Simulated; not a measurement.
# 1T-ZnBr2 bilayer (AB) in a perpendicular field, part 3 of 4

What dipole does a perpendicular field induce in the 1T-ZnBr2 bilayer (AB), and does the gap follow? A positive field points along +c.

Plane-wave DFT, PBE-D3(BJ), built-in PAW (the session's first sound run).

So far, gap on the k-mesh (eV): step 2 (relaxation) 3.30; step 3 (single point, field 0, start network) 3.30; step 4 (single point, field 0.03 V/Å) 3.29; step 5 (atoms held, field -0.03 V/Å) 3.29; step 6 (single point, field 0.15 V/Å) 3.15.

**8. Single point, field -0.25 V/Å**

The input, input.yaml:

```yaml
crystal:
  lattice:
    - [3.7448151596, 0.0, 0.0]
    - [-1.8724075798, 3.2431050607, 0.0]
    - [0.0, 0.0, 27.2418513756]
  atoms:
    - { symbol: Br, position: [0.6666666667, 0.3333333333, 0.3303740218] }
    - { symbol: Zn, position: [0.0, 0.0, 0.3851383995] }
    - { symbol: Br, position: [0.3333333333, 0.6666666667, 0.4397238611] }
    - { symbol: Br, position: [0.0, 0.0, 0.5602761389] }
    - { symbol: Zn, position: [0.3333333333, 0.6666666667, 0.6148616005] }
    - { symbol: Br, position: [0.6666666667, 0.3333333333, 0.6696259782] }
kpoints:
  mp_grid: { grid: [18, 18, 1] }
  band_path:
    path: [[0, 0, 0], [0.5, 0, 0], [0.33333333, 0.33333333, 0], [0, 0, 0]]
    npoints: 16
hamiltonian:
  xc: pbe
  dispersion: d3bj
scf:
  occupations: { method: fermi_dirac, width: 0.05 }
  convergence: { dr2_threshold: 1.0e-10 }
efield:
  axis: 3
  dipole_correction: true
  ramp_position: 0.9596
  ramp_width: 0.0808
  amplitude: -0.25
output:
  dos: { projected: true, e_range: [-6, 5] }
  bader: true
  write_potential: true
  write_density: true
  volumetric_format: npy
  elf: true
```

The run is started by

```bash
$ dft run input.yaml --threads 4 --pin off --max-ram 12288MiB --backend cpu --events-out ev --progress --plain --runs-dir out
```

Numbers of over 12 decimals in the logs are rounded to 6 here.

The program printed:

```text
[...]
Crystal: 6 atoms, lattice volume = 330.848 Å³
Basis set: ecut = 420 eV, 6487 PW (Γ)
Bands: 32, of which v1, the nominal top of the filled ones, is band 26 counted from 1 (25 counted from 0)
Symmetry: 6 space group operations
k-points: 37 of 324 (time reversal used)
[...]
k-point 36: bands = [... 22 lower, -3.0168, -2.9661, -2.5912, -2.5215, 1.9378, 2.3630, 5.0462, 5.2666, ... 2 higher]
--- Bader charges: 6 sites ---
  site symbol  charge [e]  shift [e]
     0     Br     -0.4860     0.0012
     1     Zn      0.9921     0.0023
     2     Br     -0.5033     0.0012
     3     Br     -0.4877     0.0012
     4     Zn      0.9919     0.0023
     5     Br     -0.5071     0.0012
  estimated error of the sums over rays = 3.2e-4 e
[key lines of the parts left out:]
SCF converged after 13 iterations
Free energy (F): -17777.096271 eV
Fermi energy:    -0.390726 eV
Dipole field:    D = -0.084154 V/Å  (p = -0.153865 e·Å, saw-weighted, corrected)
```

Run time: 31 s. Hardware: 4 threads of Arm Neoverse V1, shared host; peak memory 0.83 GiB; 2.1 min of CPU time.

The dipole is -0.154 e·Å, and the gap 2.995 eV.

**9. Response, atoms held**

This step: plane-wave DFT, PBE-D3(BJ), built-in PAW; response to a field along the normal, atoms held.

The dipoles give the slope, and the difference of two potentials shows where the field is screened.

Numbers from this step:

| Quantity | Value |
| --- | --- |
| equivalent conductor thickness p/(ε₀AE) | 9.168 Å |
| distance between the outer atoms | 9.242 Å |

The dipole of the cell by applied field:

```
applied field (V/Å)  dipole of the cell (e·Å)
             -0.250                    -0.154
             -0.030                   -0.0185
              0.000                   -3.1e-7
              0.030                    0.0185
              0.150                    0.0923
              0.250                     0.154
```

Local field over the applied field, running mean. From the potentials at -0.03 and 0.03 V/Å; running mean over 2.5 Å. Table of local field over applied field by z:

```
z (Å)  local field over applied field
  4.5                           0.999
  5.0                           0.998
  5.5                           0.992
  6.0                           0.975
  6.5                           0.930
  7.0                           0.831
  7.5                           0.681
  8.0                           0.508
  8.5                           0.341
  9.0                           0.221
  9.5                           0.166
 10.0                           0.152
 10.5                           0.147
 11.0                           0.153
 11.5                           0.168
 12.0                           0.221
 12.5                           0.319
 13.0                           0.422
 13.5                           0.471
 14.0                           0.454
 14.5                           0.373
 15.0                           0.264
 15.5                           0.187
 16.0                           0.159
 16.5                           0.149
 17.0                           0.148
 17.5                           0.158
 18.0                           0.187
 18.5                           0.275
 19.0                           0.425
 19.5                           0.598
 20.0                           0.763
 20.5                           0.890
 21.0                           0.959
 21.5                           0.986
 22.0                           0.996
 22.5                           0.999
 23.0                           1.000
```

Electrons, planar mean, per unit field. Table of induced electron density by z:

z (Å), induced electron density (e/Å³ per V/Å) and a bar from the least value:
```
      4.5    0.00000 ##############
      5.0    0.00001 ##############
      5.5    0.00003 ##############
      6.0    0.00011 ###############
      6.5    0.00033 ################
      7.0    0.00094 ##################
      7.5    0.00227 ########################
      8.0    0.00358 ##############################
      8.5    0.00208 #######################
      9.0    0.00087 ##################
      9.5   -0.00035 #############
     10.0   -0.00140 ########
     10.5    0.00002 ##############
     11.0    0.00140 ####################
     11.5    0.00027 ###############
     12.0   -0.00089 ##########
     12.5   -0.00217 #####
     13.0   -0.00295 #
     13.5   -0.00069 ###########
     14.0    0.00206 #######################
     14.5    0.00300 ###########################
     15.0    0.00133 ####################
     15.5    0.00045 ################
     16.0   -0.00121 #########
     16.5   -0.00074 ###########
     17.0    0.00074 ##################
     17.5    0.00124 ####################
     18.0   -0.00047 ############
     18.5   -0.00127 #########
     19.0   -0.00325 
     19.5   -0.00307 #
     20.0   -0.00148 ########
     20.5   -0.00056 ############
     21.0   -0.00019 #############
     21.5   -0.00006 ##############
     22.0   -0.00002 ##############
     22.5    0.00000 ##############
     23.0    0.00000 ##############
```

The smaller of the gaps on the path and on the k-mesh, counted as 0 under 0.03 eV; in a wide-gap layer a fall can come from a state in the tilted vacuum. Gap against applied field:

```
applied field (V/Å)  gap (eV)
             -0.250      3.00
             -0.030      3.29
              0.000      3.30
              0.030      3.29
              0.150      3.15
              0.250      3.00
```

By hand: between -0.03 and 0.03 V/Å the dipole changes by 0.03692 e·Å, a slope of 0.6153 e·Å²/V. A perfect conductor of thickness t has p = ε₀AEt, so t = 180.95 × 0.6153 / 12.145 = 9.17 Å (e/ε₀ = 180.95 V·Å, A in Å²).

The induced dipole is that of a conductor 9.17 Å thick.

**10. Relaxing in the field, field 0.1 V/Å**

This step: plane-wave DFT, PBE-D3(BJ), built-in PAW.

Now the atoms may follow the field. A weak field makes forces of meV/Å to tens of meV/Å, so the force tolerance is set well below the usual one.

input.yaml, the sections that differ from step 8:

```yaml
kpoints:
  mp_grid: { grid: [12, 12, 1] }
efield:
  axis: 3
  dipole_correction: true
  ramp_position: 0.9596
  ramp_width: 0.0808
  amplitude: 0.1
relax:
  f_tol: 0.001
  max_steps: 60
output:
  write_potential: true
  write_density: true
  volumetric_format: npy
# crystal, hamiltonian, scf: as in step 8
```

The program printed:

```text
[...]
Crystal: 6 atoms, lattice volume = 330.848 Å³
Basis set: ecut = 420 eV, 6487 PW (Γ), exchange–correlation on 54×54×384 points (8 copies of the dense FFT grid, shifted against one another)
Bands: 32, of which v1, the nominal top of the filled ones, is band 26 counted from 1 (25 counted from 0)
Symmetry: 6 space group operations
k-points: 19 of 144 (time reversal used)
[...]
SCF iter   1: F=—  HF=-17777.820990 eV  |F-HF|=—  |Δ(HF+E_count)|=         —  Δρ=1.87e-2  dr2=2.46e0  ethr=3.10e-3  p=0.075 e·Å  D=4.11e-2 V/Å  ΔV_dip=-1.12 eV  dr2_dipole=8.10e-4  V_vac-E_F(+/−)=5.73/4.42 eV  ⟨swp⟩=14.1  Hψ=3899  notcnv=0
[...]
SCF iter  13: F=-17777.079881 eV  HF=-17777.079881 eV  |F-HF|=1.82e-11  |Δ(HF+E_count)|=  2.18e-11  Δρ=2.52e-8  dr2=4.75e-12  ethr=1.00e-12  p=0.062 e·Å  D=3.37e-2 V/Å  ΔV_dip=-0.92 eV  dr2_dipole=1.04e-13  V_vac-E_F(+/−)=5.99/4.47 eV  ⟨swp⟩=7.0  Hψ=3519  notcnv=0
SCF 1 converged in 13 iterations: F = -17777.079881 eV  dr2 = 4.75e-12
[...]
relax step   1: F+E_penalty+E_count = -17777.07988093 eV  Δ(F+E_penalty+E_count) = +0.000e0 eV  max|allowed force component| = 4.136e-2 eV/Å  Δτ_max = 0.0000 Å  (13 SCF iters, accepted)
[...]
SCF iter   8: F=-17777.080097 eV  HF=-17777.080097 eV  |F-HF|=3.64e-12  |Δ(HF+E_count)|=  1.71e-10  Δρ=6.22e-8  dr2=2.46e-11  ethr=1.00e-12  p=0.066 e·Å  D=3.61e-2 V/Å  ΔV_dip=-0.98 eV  dr2_dipole=9.01e-15  V_vac-E_F(+/−)=5.96/4.51 eV  ⟨swp⟩=7.8  Hψ=3712  notcnv=0
SCF 2 converged in 8 iterations: F = -17777.080097 eV  dr2 = 2.46e-11
relax step   2: F+E_penalty+E_count = -17777.08009652 eV  Δ(F+E_penalty+E_count) = -2.156e-4 eV  max|allowed force component| = 1.926e-3 eV/Å  Δτ_max = 0.0038 Å  (8 SCF iters, accepted)
SCF iter   1: F=—  HF=-17777.079959 eV  |F-HF|=—  |Δ(HF+E_count)|=         —  Δρ=1.44e-5  dr2=1.15e-6  ethr=1.26e-7  p=0.066 e·Å  D=3.61e-2 V/Å  ΔV_dip=-0.98 eV  dr2_dipole=3.79e-7  V_vac-E_F(+/−)=5.96/4.51 eV  ⟨swp⟩=2.0  Hψ=1025  notcnv=0  defer=29
[...]
SCF iter   6: F=-17777.080097 eV  HF=-17777.080097 eV  |F-HF|=1.82e-11  |Δ(HF+E_count)|=  7.28e-11  Δρ=7.59e-8  dr2=1.56e-11  ethr=1.00e-12  p=0.066 e·Å  D=3.60e-2 V/Å  ΔV_dip=-0.98 eV  dr2_dipole=2.43e-13  V_vac-E_F(+/−)=5.96/4.51 eV  ⟨swp⟩=8.0  Hψ=3571  notcnv=0
SCF 3 converged in 6 iterations: F = -17777.080097 eV  dr2 = 1.56e-11
relax step   3: F+E_penalty+E_count = -17777.08009700 eV  Δ(F+E_penalty+E_count) = -4.750e-7 eV  max|allowed force component| = 4.738e-4 eV/Å  Δτ_max = 0.0004 Å  (6 SCF iters, accepted)
[...]
the band table was solved once a step of the walk had ended and its energy, with any forces and stress, was formed, with the checks that follow a solve (3668 applications of the Hamiltonian). They found nothing against the state; the energy, forces and stress were not computed again (output.eigenvalues in the input reference)
[...]
SCF converged after 6 iterations
Free energy (F): -17777.080097 eV
[...]
Internal energy: -17777.080097 eV  (E = F + TS)
E sigma→0 (E₀):  -17777.080097 eV
Fermi energy:    -0.416757 eV
Dipole field:    D = 0.036018 V/Å  (p = 0.065854 e·Å, saw-weighted, corrected)
Work function:   not extracted (applied field tilts the vacuum); planar V_es + V_field profile in the machine report
[...]
--- Forces (eV/Å), atoms counted from 1 ---
  atom   1  Br     0.00000000     0.00000000    -0.00035349
  atom   2  Zn     0.00000000     0.00000000    -0.00002331
  atom   3  Br     0.00000000    -0.00000000     0.00047294
  atom   4  Br     0.00000000     0.00000000     0.00000818
  atom   5  Zn     0.00000000    -0.00000000    -0.00000130
  atom   6  Br     0.00000000    -0.00000000    -0.00010810
  max |Σ_I F_I| component: 5.08e-6 eV/Å
--- Band table (eV; the first three rows and the last of 19) ---
  k-point 0: bands = [... 22 lower, -2.2374, -2.2374, -2.0954, -2.0954, 1.2649, 1.8663, 3.3535, 3.4996, ... 2 higher]
  k-point 1: bands = [... 22 lower, -2.4510, -2.3035, -2.2209, -2.0747, 1.5670, 2.0699, 3.6818, 3.8356, ... 2 higher]
  k-point 2: bands = [... 22 lower, -2.7726, -2.5222, -2.2375, -2.0843, 2.0835, 2.3512, 4.0473, 4.3213, ... 2 higher]
  k-point 18: bands = [... 22 lower, -2.8710, -2.8437, -2.7143, -2.6666, 2.0833, 2.2215, 5.0860, 5.4324, ... 2 higher]
--- Relaxed structure (3 steps of the walk, 3 accepted, 0 SCFs on fresh bases) ---
  F+E_penalty+E_count = -17777.08009700 eV   max|allowed force component| = 4.738e-4 eV/Å
  atoms:
    - { symbol: Br, position: [0.666667, 0.333333, 0.330306] }
    - { symbol: Zn, position: [1.5310793797055435e-19, 0, 0.385263] }
    - { symbol: Br, position: [0.333333, 0.666667, 0.439656] }
    - { symbol: Br, position: [0, 0, 0.560215] }
    - { symbol: Zn, position: [0.333333, 0.666667, 0.614993] }
    - { symbol: Br, position: [0.666667, 0.333333, 0.669567] }
```

It took 15 s on 4 threads; peak memory 0.65 GiB.

Hardly anything moved in the relaxation; the energy changed by under 0.2 meV an atom.

This step gave:

* gap on the k-mesh: 3.239 eV
* dipole along the normal: 0.06585 e·Å

The relaxation took 3 steps and lowered the energy by 2.2e-4 eV; the largest force on the free atoms ends at 4.7e-4 eV/Å.

The dipole is 0.0659 e·Å, and the gap on the mesh 3.239 eV.

**11. Field on, atoms free, field -0.1 V/Å**

The opposite sign, again from the field-free geometry; the difference of the two cancels what relaxes without a field.

input.yaml: that of step 10 with these lines changed.

```diff
@@ -25,3 +25,3 @@
   ramp_width: 0.0808
-  amplitude: 0.1
+  amplitude: -0.1
 relax:
```

The program printed:

```text
[...]
Crystal: 6 atoms, lattice volume = 330.848 Å³
Basis set: ecut = 420 eV, 6487 PW (Γ), exchange–correlation on 54×54×384 points (8 copies of the dense FFT grid, shifted against one another)
Bands: 32, of which v1, the nominal top of the filled ones, is band 26 counted from 1 (25 counted from 0)
Symmetry: 6 space group operations
k-points: 19 of 144 (time reversal used)
[...]
F+E_penalty+E_count = -17777.08009700 eV   max|allowed force component| = 4.742e-4 eV/Å
  atoms:
    - { symbol: Br, position: [0.666667, 0.333333, 0.330433] }
    - { symbol: Zn, position: [-1.6211898336987304e-19, 0, 0.385007] }
    - { symbol: Br, position: [0.333333, 0.666667, 0.439785] }
    - { symbol: Br, position: [0, 0, 0.560344] }
    - { symbol: Zn, position: [0.333333, 0.666667, 0.614737] }
    - { symbol: Br, position: [0.666667, 0.333333, 0.669694] }
[key lines of the parts left out:]
SCF converged after 6 iterations
Free energy (F): -17777.080097 eV
Fermi energy:    -0.416758 eV
Dipole field:    D = -0.036018 V/Å  (p = -0.065855 e·Å, saw-weighted, corrected)
```

It took 15 s on 4 threads; peak memory 0.64 GiB.

Hardly anything moved in the relaxation; the energy changed by under 0.2 meV an atom.

This step gave:

| Property | Result |
| --- | --- |
| dipole along the normal | -0.06585 e·Å |

The relaxation took 3 steps and lowered the energy by 2.2e-4 eV; the largest force on the free atoms ends at 4.7e-4 eV/Å.

The dipole is -0.0659 e·Å, and the gap on the mesh 3.239 eV.

**12. Response, atoms relaxed**

This step: plane-wave DFT, PBE-D3(BJ), built-in PAW; response to a field along the normal, atoms relaxed.

The same analysis on the two relaxed runs holds the ionic part too; their mesh is coarser, so small differences from the held value can come from that.

Numbers from this step:

| Property | Result |
| --- | --- |
| equivalent conductor thickness p/(ε₀AE) | 9.812 Å |

The dipole of the cell by applied field:

```
applied field (V/Å)  dipole of the cell (e·Å)
            -0.1000                   -0.0659
             0.1000                    0.0659
```

Local field over the applied field, running mean. From the potentials at -0.1 and 0.1 V/Å; running mean over 2.5 Å. Local field over applied field against z:

z (Å), local field over applied field and a bar from the least value:
```
        5      0.997 ##############################
        6      0.972 #############################
        7      0.736 #######################
        8      0.622 #####################
        9      0.287 ############
       10     -0.154 #
       11     -0.141 ##
       12      0.292 ############
       13      0.493 #################
       14      0.389 ###############
       15      0.420 ################
       16     -0.007 #####
       17     -0.203 
       18      0.159 #########
       19      0.620 #####################
       20      0.649 #####################
       21      0.952 #############################
       22      0.995 ##############################
       23      1.000 ##############################
```

The induced electron density oscillates, so the rows of the table below give means over windows of 2.55 Å about each position, cut where the curve ends. Its maxima inside the range that stand out by 2 % of the span (Å: e/Å³ per V/Å): 8.2: 0.0101, 10.8: 0.101, 14.5: 0.00982, 17.0: 0.104. Its minima: 10.2: -0.104, 12.8: -0.00982, 16.5: -0.101, 19.0: -0.0101.

Electrons, planar mean, per unit field. Induced electron density against z; means over each step:

```
z (Å)  induced electron density (e/Å³ per V/Å)
 5.39                                   9.0e-5
 7.94                                  0.00380
10.49                                   1.5e-5
13.04                                 -0.00197
15.59                                  -0.0151
18.14                                   0.0144
20.69                                 -0.00122
```

The induced dipole is that of a conductor 9.81 Å thick.

(Part 3 of 4 ends here.)

[Logs are printed without paths, hosts, clocks, repeated set-up lines and the standing remarks that a program may print on its own settings, such as how far it seeks lower states.]

[Hosts, paths, dates, database ids (printed as entryN), source tags and the programs' standing remarks are cut or masked in the printed files.]

[Maps of the electrostatic potential energy from the program leave out the sawtooth potential of an applied field or a dipole correction, so their vacuum need not be flat; planar profiles and work functions include it.]
